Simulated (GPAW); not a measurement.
Records of electronic-structure calculations.

VGe2As4 monolayer: simulated STM images. The cell holds 7 atoms: 4 As, 2 Ge and 1 V. Its edges and angles: a = 3.718 Å, b = 3.718 Å, c = 28.096 Å, α = 90.0°, β = 90.0°, γ = 120.0°. Vacuum lies along c. The calculation used GPAW, PAW setups; slab in vacuum (and 1 further level or step) in GPAW 26.7.0, with mode pw, cutoff 400 eV, PBE, k mesh (9, 9), fermi-dirac smearing, smearing width 0.05 eV, nbands 200, dipole on, probe 6.8 Å, height 3.5 Å, vac 9 Å, STM (-2, -1, 1.5) V, collinear spin, starting moments 0 0 0 1 0 0 0 μB in one of its runs. The work function, both faces is 4.98 eV. The dipole along the normal is 0.0015 e Å, near the numerical noise. The corrugation at -2 V is 0.391 Å. The corrugation at -1 V is 0.298 Å and the corrugation at 1.5 V is 0.237 Å. It took 2 runs, 1.8 h in all on 1 thread of Arm Neoverse V1, shared host (the runs of this entry). The corrugation at constant current is largest at -2 V, where the tip height varies by 0.39 Å over the cell. Negative sample bias images filled states, positive bias empty ones. The images are of Tersoff-Hamann type: an s-wave tip, no tip-sample forces, heights closer than in a microscope. One magnetic start was tried; another order may lie lower. The layer's cell and atoms come from the relaxation; spin-orbit coupling and temperature are left out.

[Hosts, paths, dates, database ids (printed as entryN), source tags and the programs' standing remarks are cut or masked in the printed files.]
